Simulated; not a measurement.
# A defect in a wire: Ni wire along [111], 7 atoms a period, divacancy of Ni and Ni

Wanted: the relaxed defect and the transmission past it, beside the channels of the perfect wire.

Method: DFT PBE, plane waves, PAW; relaxation of a wire's period, in the first sound run; inputs show where later runs differ.

**1. The structure**

The cell holds 7 atoms: 7 Ni. Its edges and angles: a = 9.289 Å, b = 9.674 Å, c = 6.097 Å, α = 90.0°, β = 90.0°, γ = 90.0°. Vacuum lies along a and b. The structure's axis is c.

**2. Relaxation of atoms and period**

Band widths follow the bond lengths, so the wire is relaxed first. The atoms and the third cell vector are free; the box across stays fixed as vacuum. Moments are seeded so that a magnetic state can form if it lies lower. A Fermi-Dirac smearing is set since the result may be a metal. The pressure printed is a third of the stress's trace over the whole box, vacuum included; only the stress along the axis is relaxed.

Contents of input.yaml:

```yaml
crystal:
  lattice:
    - [9.289, 0.0, 0.0]
    - [0.0, 9.674, 0.0]
    - [0.0, 0.0, 6.0968188426]
  atoms:
    - { symbol: Ni, position: [0.500000854, 0.500003513, 0.0], spin: 0.8 }
    - { symbol: Ni, position: [0.36602433, 0.425730514, 0.333333333], spin: 0.8 }
    - { symbol: Ni, position: [0.500000854, 0.648549511, 0.333333333], spin: 0.8 }
    - { symbol: Ni, position: [0.633977379, 0.425730514, 0.333333333], spin: 0.8 }
    - { symbol: Ni, position: [0.36602433, 0.574276512, 0.666666667], spin: 0.8 }
    - { symbol: Ni, position: [0.500000854, 0.351457515, 0.666666667], spin: 0.8 }
    - { symbol: Ni, position: [0.633977379, 0.574276512, 0.666666667], spin: 0.8 }
magnetization:
  spin_polarized: true
kpoints:
  mp_grid: { grid: [1, 1, 14] }
scf:
  occupations: { method: fermi_dirac, width: 0.05 }
hamiltonian:
  xc: pbe
relax:
  cell: { fix: [a, b, alpha, beta, gamma] }
  max_steps: 60
```

Run with:

```
> dft run input.yaml --threads 8 --pin off --max-ram 16384MiB --backend cpu --events-out ev --progress --plain --runs-dir out
```

Numbers of over 12 decimals in the logs are rounded to 6 here.

What it wrote:

```text
Engine: dft, aarch64-unknown-linux-gnu
Pseudopotentials: kind: paw
Pseudopotential: Ni, paw, valence charge 18, recommended cutoff 420 eV (normal), Ni.paw
Functional definition: PBE
  parameter kappa = 0.804
  parameter beta = 0.066725
  exchange = pbe_x(kappa = kappa, mu = beta*pi^2/3)
  correlation = pbe_c(beta = beta)
Crystal: 7 atoms, lattice volume = 547.871 Å³
Basis set: ecut = 420 eV, 10723 PW (Γ), exchange–correlation on 128×144×90 points (8 copies of the dense FFT grid, shifted against one another)
Bands: 79, of which v1, the nominal top of the filled ones, is band 63 counted from 1 (62 counted from 0)
Symmetry: 4 space group operations
Space group: P2/m (ITA 10), of the structure as read, at distance tolerance 8.2e-5 Å
Magnetic group: BNS 10.42 (UNI 49), of the structure as read, at distance tolerance 8.2e-5 Å
k-points: 8 of 14
Non-local potential: Ni, projectors of the file, l = 0: 3, l = 1: 2, l = 2: 3, l = 3: 1
PAW form: soft (Blöchl's): semilocal exchange-correlation on the pseudo side does not see the compensation charge
PAW one-centre angular grid: Ni, 590 points (default); XC on 64 Gauss nodes
Initial density: superposition of atomic densities (neutral atoms: chi_scale 0, normalization atom)
Starting moments: Σ|m| = 5.6 μB on 7 of 7 sites
Initial wavefunctions: pseudopotential atomic-orbital guess
Functional: x = pbe(κ = 0.804, μ = 0.219515), c = pbe(β = 0.066725)
SCF iter   1: F=—  HF=-40857.276373 eV  |F-HF|=—  |Δ(HF+E_count)|=         —  Δρ=3.14e-2 (↑3.14e-2 ↓1.91e-2)  dr2=1.79e1  dr2_m=7.19e-1  M=6.522 μB ∫|m|=6.651 μB  β_m=0.30  ethr=3.10e-3  ⟨swp⟩=7.9  Hψ=5906  notcnv=0  defer=25
Mixer restart at iter 1: flushing history
preconditioner: auto → LDOS  [metal: Δε(μ)=0.079 eV  Ē_g=4.645 eV  σ=0.050 eV  W_gap=0.37  n_scr=80 (ndim 8)  ℏωp=13.3 eV  f_vac=0.677  D(μ)=21.93/eV (n_scr^D=182)]
spin=Collinear: LDOS preconditioning applied to the charge; magnetization (m = ρ↑ − ρ↓) channel mixes plain (no charge-response kernel on spin).
SCF iter   2: F=—  HF=-40859.373356 eV  |F-HF|=—  |Δ(HF+E_count)|=    2.10e0  Δρ=2.26e-2 (↑2.26e-2 ↓1.14e-2)  dr2=5.25e0  dr2_m=7.53e-1  M=7.137 μB ∫|m|=7.290 μB  β_m=0.49  ethr=3.10e-3  ⟨swp⟩=3.0  Hψ=2284  notcnv=0  defer=74
SCF iter   3: F=—  HF=-40864.456075 eV  |F-HF|=—  |Δ(HF+E_count)|=    5.08e0  Δρ=6.79e-3 (↑5.78e-3 ↓6.79e-3)  dr2=1.41e-1  dr2_m=1.62e-1  M=7.692 μB ∫|m|=7.980 μB  β_m=0.63  ethr=3.10e-3  ⟨swp⟩=3.0  Hψ=2149  notcnv=0  defer=73
SCF iter   4: F=—  HF=-40865.427003 eV  |F-HF|=—  |Δ(HF+E_count)|=         —  Δρ=5.39e-3 (↑2.69e-3 ↓5.39e-3)  dr2=2.13e-1  dr2_m=1.37e-2  M=7.493 μB ∫|m|=7.867 μB  β_m=0.63  ethr=1.12e-4  ⟨swp⟩=3.3  Hψ=2362  notcnv=0  defer=73
SCF iter   5: F=—  HF=-40865.517752 eV  |F-HF|=—  |Δ(HF+E_count)|=   9.07e-2  Δρ=3.29e-3 (↑3.29e-3 ↓2.86e-3)  dr2=1.15e-1  dr2_m=1.33e-3  M=7.639 μB ∫|m|=8.052 μB  β_m=0.52  ethr=1.12e-4  ⟨swp⟩=2.4  Hψ=2335  notcnv=0  defer=73
SCF iter   6: F=—  HF=-40865.481434 eV  |F-HF|=—  |Δ(HF+E_count)|=   3.63e-2  Δρ=1.34e-3 (↑1.34e-3 ↓7.27e-4)  dr2=9.10e-3  dr2_m=2.26e-3  M=7.567 μB ∫|m|=7.976 μB  β_m=0.76  ethr=9.11e-5  ⟨swp⟩=2.0  Hψ=2159  notcnv=0  defer=73
SCF iter   7: F=—  HF=-40865.482961 eV  |F-HF|=—  |Δ(HF+E_count)|=   1.53e-3  Δρ=1.01e-3 (↑7.67e-4 ↓1.01e-3)  dr2=8.41e-3  dr2_m=8.38e-4  M=7.525 μB ∫|m|=7.937 μB  β_m=0.58  ethr=7.22e-6  ⟨swp⟩=2.0  Hψ=2359  notcnv=0  defer=73
SCF iter   8: F=—  HF=-40865.480975 eV  |F-HF|=—  |Δ(HF+E_count)|=   1.99e-3  Δρ=2.04e-4 (↑9.11e-5 ↓2.04e-4)  dr2=1.90e-4  dr2_m=3.89e-5  M=7.517 μB ∫|m|=7.930 μB  β_m=0.73  ethr=6.68e-6  ⟨swp⟩=2.0  Hψ=2021  notcnv=0  defer=73
SCF iter   9: F=—  HF=-40865.481041 eV  |F-HF|=—  |Δ(HF+E_count)|=   6.59e-5  Δρ=1.52e-4 (↑2.94e-5 ↓1.52e-4)  dr2=2.48e-5  dr2_m=3.25e-5  M=7.517 μB ∫|m|=7.929 μB  β_m=0.87  ethr=1.51e-7  ⟨swp⟩=2.0  Hψ=1961  notcnv=0  defer=73
SCF iter  10: F=—  HF=-40865.481122 eV  |F-HF|=—  |Δ(HF+E_count)|=   8.10e-5  Δρ=4.81e-5 (↑1.63e-5 ↓4.81e-5)  dr2=1.46e-5  dr2_m=3.37e-6  M=7.517 μB ∫|m|=7.929 μB  β_m=0.92  ethr=1.97e-8  ⟨swp⟩=2.0  Hψ=2319  notcnv=0  defer=73
SCF iter  11: F=—  HF=-40865.481128 eV  |F-HF|=—  |Δ(HF+E_count)|=   6.59e-6  Δρ=4.07e-5 (↑2.43e-5 ↓4.07e-5)  dr2=8.58e-6  dr2_m=4.28e-6  M=7.519 μB ∫|m|=7.932 μB  β_m=0.78  ethr=1.16e-8  ⟨swp⟩=2.0  Hψ=1849  notcnv=0  defer=73
SCF iter  12: F=—  HF=-40865.481127 eV  |F-HF|=—  |Δ(HF+E_count)|=   1.48e-6  Δρ=1.64e-5 (↑4.25e-6 ↓1.64e-5)  dr2=4.98e-7  dr2_m=4.91e-7  M=7.519 μB ∫|m|=7.932 μB  β_m=0.89  ethr=6.81e-9  ⟨swp⟩=2.0  Hψ=1825  notcnv=0  defer=73
SCF iter  13: F=—  HF=-40865.481127 eV  |F-HF|=—  |Δ(HF+E_count)|=   3.90e-7  Δρ=7.37e-6 (↑2.28e-6 ↓7.37e-6)  dr2=3.28e-7  dr2_m=4.83e-8  M=7.519 μB ∫|m|=7.932 μB  β_m=0.77  ethr=3.95e-10  ⟨swp⟩=2.5  Hψ=2435  notcnv=0  defer=73
SCF iter  14: F=—  HF=-40865.481127 eV  |F-HF|=—  |Δ(HF+E_count)|=   4.39e-8  Δρ=2.98e-6 (↑1.25e-6 ↓2.98e-6)  dr2=3.31e-8  dr2_m=1.36e-8  M=7.520 μB ∫|m|=7.932 μB  β_m=0.79  ethr=2.60e-10  ⟨swp⟩=2.0  Hψ=1812  notcnv=0  defer=73
SCF iter  15: F=-40865.481127 eV  HF=-40865.481127 eV  |F-HF|=6.31e-9  |Δ(HF+E_count)|=   5.06e-9  Δρ=1.52e-6 (↑3.37e-7 ↓1.52e-6)  dr2=8.69e-9  dr2_m=2.82e-9  M=7.520 μB ∫|m|=7.932 μB  ethr=2.62e-11  ⟨swp⟩=2.0  Hψ=3641  notcnv=0
SCF 1 converged in 15 iterations: F = -40865.481127 eV  dr2 = 8.69e-9
  greatest PAW one-centre occupation: 1.002 electrons in one spin orbital (limit 2), on the Ni atom at site 4 (counted from 0), in its partial waves of l = 1
relax step   1: F+E_penalty+E_count = -40865.48112705 eV  Δ(F+E_penalty+E_count) = +0.000e0 eV  max|allowed force component| = 1.562e0 eV/Å  Δτ_max = 0.0000 Å  P = -2.281 GPa  Ω = 547.871 Å³  fix = [a, b, alpha, beta, gamma]  reactions: a -1.897, b -1.917 GPa; alpha -0.003 GPa/rad  (15 SCF iters, dr2 threshold 1.00e-7 eV, accepted)
Crystal: 7 atoms, lattice volume = 534.247 Å³
Basis set: ecut = 420 eV, 10417 PW (Γ), exchange–correlation on 128×144×90 points (8 copies of the dense FFT grid, shifted against one another)
Initial density: handed on by an earlier stage of this run
Starting moments: Σ|m| = 5.6 μB on 7 of 7 sites; this step starts from the density that it was given
Initial wavefunctions: those handed on with the density
iter 1 solved again at ethr=1.99e-4 eV; its pass at ethr=3.10e-3 eV (dr2=2.51e-1 eV) is discarded
SCF iter   1: F=—  HF=-40866.091415 eV  |F-HF|=—  |Δ(HF+E_count)|=         —  Δρ=6.01e-3 (↑4.81e-3 ↓6.01e-3)  dr2=2.61e-1  dr2_m=7.35e-2  M=7.387 μB ∫|m|=7.795 μB  β_m=0.30  ethr=1.99e-4  ⟨swp⟩=2.0  Hψ=5979  notcnv=0
[...]
relax step   5: F+E_penalty+E_count = -40866.32339003 eV  Δ(F+E_penalty+E_count) = -6.183e-4 eV  max|allowed force component| = 1.007e-3 eV/Å  Δτ_max = 0.0026 Å  P = +0.039 GPa  Ω = 510.911 Å³  energy of the carried Pulay correction = +2.263e-3 eV  fix = [a, b, alpha, beta, gamma]  reactions: a +0.068, b +0.037 GPa; alpha -0.003 GPa/rad  (8 SCF iters, dr2 threshold 7.93e-8 eV, accepted)
Basis set: ecut = 420 eV, 10029 PW (Γ), exchange–correlation on 128×144×80 points (8 copies of the dense FFT grid, shifted against one another)
Initial wavefunctions: pseudopotential atomic-orbital guess (no wavefunctions were taken with the density)
iter 1 solved again at ethr=1.35e-6 eV; its pass at ethr=3.10e-3 eV (dr2=1.70e-3 eV) is discarded
SCF iter   1: F=—  HF=-40866.319053 eV  |F-HF|=—  |Δ(HF+E_count)|=         —  Δρ=1.96e-4 (↑5.80e-5 ↓1.96e-4)  dr2=1.94e-4  dr2_m=3.01e-5  M=6.834 μB ∫|m|=7.244 μB  β_m=0.65  ethr=1.35e-6  ⟨swp⟩=3.3  Hψ=8816  notcnv=0
preconditioner: auto → LDOS  [metal: Δε(μ)=0.082 eV  Ē_g=4.811 eV  σ=0.050 eV  W_gap=0.38  n_scr=22 (ndim 8)  ℏωp=13.7 eV  f_vac=0.712  D(μ)=12.12/eV (n_scr^D=74)]
spin=Collinear: LDOS preconditioning applied to the charge; magnetization (m = ρ↑ − ρ↓) channel mixes plain (no charge-response kernel on spin).
SCF iter   2: F=—  HF=-40866.319132 eV  |F-HF|=—  |Δ(HF+E_count)|=   7.90e-5  Δρ=7.16e-5 (↑7.16e-5 ↓7.00e-5)  dr2=9.01e-5  dr2_m=8.25e-8  M=6.831 μB ∫|m|=7.241 μB  β_m=0.57  ethr=1.54e-7  ⟨swp⟩=2.3  Hψ=1721  notcnv=0
SCF iter   3: F=—  HF=-40866.319121 eV  |F-HF|=—  |Δ(HF+E_count)|=   1.03e-5  Δρ=5.55e-5 (↑2.40e-5 ↓5.55e-5)  dr2=6.20e-6  dr2_m=5.39e-6  M=6.827 μB ∫|m|=7.237 μB  β_m=0.61  ethr=7.15e-8  ⟨swp⟩=2.3  Hψ=1627  notcnv=0
SCF iter   4: F=—  HF=-40866.319133 eV  |F-HF|=—  |Δ(HF+E_count)|=   1.16e-5  Δρ=4.69e-5 (↑4.69e-5 ↓1.71e-5)  dr2=1.20e-5  dr2_m=1.60e-6  M=6.827 μB ∫|m|=7.237 μB  β_m=0.61  ethr=4.92e-9  ⟨swp⟩=2.0  Hψ=2320  notcnv=0
SCF iter   5: F=—  HF=-40866.319132 eV  |F-HF|=—  |Δ(HF+E_count)|=   6.60e-7  Δρ=1.17e-5 (↑1.17e-5 ↓7.94e-6)  dr2=1.90e-6  dr2_m=3.13e-7  M=6.826 μB ∫|m|=7.236 μB  β_m=0.53  ethr=4.92e-9  ⟨swp⟩=2.1  Hψ=1831  notcnv=0
SCF iter   6: F=—  HF=-40866.319132 eV  |F-HF|=—  |Δ(HF+E_count)|=   2.06e-7  Δρ=4.42e-6 (↑4.42e-6 ↓2.39e-6)  dr2=8.68e-8  dr2_m=2.48e-8  M=6.825 μB ∫|m|=7.235 μB  β_m=0.66  ethr=1.51e-9  ⟨swp⟩=2.0  Hψ=1828  notcnv=0
SCF iter   7: F=—  HF=-40866.319132 eV  |F-HF|=—  |Δ(HF+E_count)|=   5.22e-8  Δρ=2.26e-6 (↑1.56e-6 ↓2.26e-6)  dr2=5.33e-8  dr2_m=2.43e-9  M=6.825 μB ∫|m|=7.235 μB  β_m=0.51  ethr=6.89e-11  ⟨swp⟩=2.0  Hψ=1872  notcnv=0
SCF iter   8: F=—  HF=-40866.319132 eV  |F-HF|=—  |Δ(HF+E_count)|=   8.74e-9  Δρ=1.20e-6 (↑1.03e-6 ↓1.20e-6)  dr2=1.68e-8  dr2_m=9.57e-10  M=6.825 μB ∫|m|=7.235 μB  β_m=0.36  ethr=4.23e-11  ⟨swp⟩=2.2  Hψ=1538  notcnv=0
SCF iter   9: F=—  HF=-40866.319132 eV  |F-HF|=—  |Δ(HF+E_count)|=  7.64e-10  Δρ=5.62e-7 (↑2.69e-7 ↓5.62e-7)  dr2=4.38e-10  dr2_m=5.38e-10  M=6.825 μB ∫|m|=7.235 μB  β_m=0.68  ethr=1.33e-11  ⟨swp⟩=2.0  Hψ=1701  notcnv=0
SCF iter  10: F=—  HF=-40866.319132 eV  |F-HF|=—  |Δ(HF+E_count)|=   1.58e-7  Δρ=2.43e-7 (↑2.43e-7 ↓2.14e-7)  dr2=4.48e-10  dr2_m=8.15e-11  M=6.825 μB ∫|m|=7.235 μB  β_m=0.72  ethr=1.00e-12  ⟨swp⟩=4.1  Hψ=3118  notcnv=0
SCF iter  11: F=—  HF=-40866.319132 eV  |F-HF|=—  |Δ(HF+E_count)|=   1.56e-8  Δρ=1.70e-7 (↑1.17e-7 ↓1.70e-7)  dr2=1.92e-10  dr2_m=2.74e-11  M=6.825 μB ∫|m|=7.235 μB  β_m=0.67  ethr=1.00e-12  ⟨swp⟩=2.9  Hψ=2096  notcnv=0
SCF iter  12: F=—  HF=-40866.319132 eV  |F-HF|=—  |Δ(HF+E_count)|=  9.39e-10  Δρ=5.08e-8 (↑5.08e-8 ↓4.19e-8)  dr2=1.93e-11  dr2_m=4.14e-12  M=6.825 μB ∫|m|=7.235 μB  β_m=0.64  ethr=1.00e-12  ⟨swp⟩=2.0  Hψ=1861  notcnv=0
SCF iter  13: F=-40866.319132 eV  HF=-40866.319132 eV  |F-HF|=5.09e-11  |Δ(HF+E_count)|=  6.55e-11  Δρ=1.01e-7 (↑2.09e-8 ↓1.01e-7)  dr2=4.28e-11  dr2_m=1.45e-11  M=6.825 μB ∫|m|=7.235 μB  ethr=1.00e-12  ⟨swp⟩=3.0  Hψ=4005  notcnv=0
SCF 6 converged in 13 iterations: F = -40866.319132 eV  dr2 = 4.28e-11
relax step   6: F+E_penalty+E_count = -40866.31913185 eV  Δ(F+E_penalty+E_count) = +4.258e-3 eV  max|allowed force component| = 7.400e-4 eV/Å  Δτ_max = 0.0000 Å  P = +0.046 GPa  Ω = 510.911 Å³  fix = [a, b, alpha, beta, gamma]  reactions: a +0.072, b +0.042 GPa; alpha -0.003 GPa/rad  stress off target by 2.43e-2 GPa on what of the cell is left free  SCF on the basis re-selected at this cell (its energy is not comparable with the rows above)  (13 SCF iters)
basis re-selected at this cell: Δ(F+E_penalty+E_count) = +4.258e-3 eV, ΔP = +0.007 GPa vs the last step (what re-selecting the basis moved, of the pressure what is left beyond the Pulay correction that the steps carried, after the strain that the cell walked since its last selection, with what the two solves' SCF thresholds leave and, on support functions, any second-order correction that the steps lacked; it is no measure of the basis error at this ecutwfc). The dense FFT grid was sized anew with the basis: this SCF ran on 64×72×40 points, the steps before it on 64×72×45, so part of this shift can come from that change (see relax.cell in the input reference). [rest of the remark cut]
SCF converged after 13 iterations
Magnetization: 6.8250 μB (66.4125 up, 59.5875 down)
Absolute magnetization: 7.2376 μB (∫|ρ↑−ρ↓|, with the PAW one-centre terms)
Spin contamination: 0.0598 ħ² per cell (⟨S²⟩ above its minimum at these occupations)
Per-site moments (μB) at R_I (Å): [(0.674954, 0.953988), (0.919698, 0.954715), (0.915810, 0.953988), (0.919698, 0.954715), (0.919698, 0.954715), (0.915810, 0.953988), (0.919698, 0.954715)]
Free energy (F): -40866.319132 eV
Harris-Foulkes:  -40866.319132 eV  (|F-HF|=5.09e-11)
Internal energy: -40866.218314 eV  (E = F + TS)
E sigma→0 (E₀):  -40866.268723 eV
Entropy (-TS):   -0.100818 eV (-14.403 meV/atom)
Fermi energy:    -0.794358 eV
--- Per-component energies (eV) ---
  E_band       = -4333.201348
  E_kinetic    = 1971.050889
  E_local      = -76989.231028  (includes V_loc(G=0)·N_el)
  E_nonlocal   = 4492.051291
  E_hartree    = 35336.588293
  E_xc         = -576.288401
  E_vxc        = -741.293708  (∫ρ·V_xc dr)
  E_paw        = -11442.409251  (= ΣΔE_a)
  E_vpaw       = -3738.957998  (= ΣTr[D̂ρ^β])
  E_aug_tail   = 0.003432  (compensation charges beyond the density's cutoff)
  E_ewald      = 6342.016461
  E_smearing   = -0.100818  (= −TS)
  E_closure    = 0.000000  (closes the sum)
  Σ components = -40866.319132   (vs F -40866.319132, Δ=0.00e0)
--- Forces (eV/Å), atoms counted from 1 ---
  atom   1  Ni     0.00000000     0.00000000     0.00000000
  atom   2  Ni     0.00074004     0.00024220     0.00013922
  atom   3  Ni     0.00000000    -0.00016666    -0.00057290
  atom   4  Ni    -0.00074004     0.00024220     0.00013922
  atom   5  Ni     0.00074004    -0.00024220    -0.00013922
  atom   6  Ni     0.00000000     0.00016666     0.00057290
  atom   7  Ni    -0.00074004    -0.00024220    -0.00013922
  max |Σ_I F_I| component: 2.71e-20 eV/Å
--- Stress (GPa, compression-positive) ---
        0.072435       0.000000       0.000000
        0.000000       0.042014       0.002753
        0.000000       0.002753       0.024302
  P = ⅓ Tr σ = 0.0463 GPa (0.463 kbar)
--- Relaxed structure (5 steps of the walk, 5 accepted, 1 SCFs on fresh bases) ---
  F+E_penalty+E_count = -40866.31913185 eV   max|allowed force component| = 7.400e-4 eV/Å   (the final SCF, on the basis selected at the relaxed cell)
  cell:  # Å, volume = 510.9107 Å³
    - [9.289, 0.0, 0.0]
    - [0.0, 9.674, 0]
    - [0.0, 0, 5.685516]
  atoms:
    - { symbol: Ni, position: [0.5, 0.5, -1.5242640003526979e-19] }
    - { symbol: Ni, position: [0.374138, 0.429980, 0.330507] }
    - { symbol: Ni, position: [0.5, 0.639688, 0.330105] }
    - { symbol: Ni, position: [0.625862, 0.429980, 0.330507] }
    - { symbol: Ni, position: [0.374138, 0.570020, 0.669493] }
    - { symbol: Ni, position: [0.5, 0.360312, 0.669895] }
    - { symbol: Ni, position: [0.625862, 0.570020, 0.669493] }
```

The job ended after 43 s (8 threads of Arm Neoverse V2, shared host; peak memory 1.9 GiB; 5.3 min of CPU time).

The steps of the relaxation:

```tsv
step	energy less that of the first step (eV)	largest force component (eV/Å)	pressure (GPa)	volume (Å³)
1	0.0000	1.5620	-2.28	547.87
2	-0.6153	0.8320	-1.28	534.25
3	-0.7747	0.6719	0.86	508.84
4	-0.8416	0.0356	-0.03	512.24
5	-0.8423	0.0010	0.04	510.91
6*	-0.8380	0.0007	0.05	510.91
```

Relaxation steps marked * repeat the geometry before them on a plane-wave basis chosen anew for their cell, so energy and pressure can jump there.

The run keeps the 4 symmetry operations that it works with, so distortions that break them were not tested.

```tsv
cell as run	before	after	change
c (Å)	6.097	5.686	-6.7 %
```

The atoms that moved most (Å, along periodic axes as changes of fractional coordinates times the final cell, across vacuum about the mean position):

```tsv
atom	dx	dy	dz	length
Ni6	0.000	0.086	0.018	0.088
Ni3	0.000	-0.086	-0.018	0.088
Ni7	-0.075	-0.041	0.016	0.087
Ni4	-0.075	0.041	-0.016	0.087
Ni5	0.075	-0.041	0.016	0.087
Ni2	0.075	0.041	-0.016	0.087
```

Final coordinates:

```cif
data_structure
_symmetry_space_group_name_H-M 'P 1'
_symmetry_Int_Tables_number 1
_cell_length_a 9.2890
_cell_length_b 9.6740
_cell_length_c 5.6855
_cell_angle_alpha 90.000
_cell_angle_beta 90.000
_cell_angle_gamma 90.000
_cell_volume 510.91
loop_
_atom_site_label
_atom_site_type_symbol
_atom_site_fract_x
_atom_site_fract_y
_atom_site_fract_z
_atom_site_occupancy
Ni1 Ni 0.50000 0.50000 0.00000 1
Ni2 Ni 0.37414 0.42998 0.33051 1
Ni3 Ni 0.50000 0.63969 0.33010 1
Ni4 Ni 0.62586 0.42998 0.33051 1
Ni5 Ni 0.37414 0.57002 0.66949 1
Ni6 Ni 0.50000 0.36031 0.66990 1
Ni7 Ni 0.62586 0.57002 0.66949 1
```

This step gave:

| Property | Result |
| --- | --- |
| energy at zero smearing | -40866.2687 eV |
| total moment | 6.825 μB |
| absolute moment | 7.238 μB |
| cell length along the wire | 5.686 Å |

Site moment by atom:

```tsv
atom	site moment (μB)
Ni1	0.675
Ni2	0.920
Ni3	0.916
Ni4	0.920
Ni5	0.920
Ni6	0.916
Ni7	0.920
```

The cell's length comes to 5.686 Å with an absolute moment of 7.24 μB a cell.

(Part 1 of 5 ends here.)

[Logs are printed without paths, hosts, clocks, repeated set-up lines and the standing remarks that a program may print on its own settings, such as how far it seeks lower states.]

[Hosts, paths, dates, database ids (printed as entryN), source tags and the programs' standing remarks are cut or masked in the printed files.]
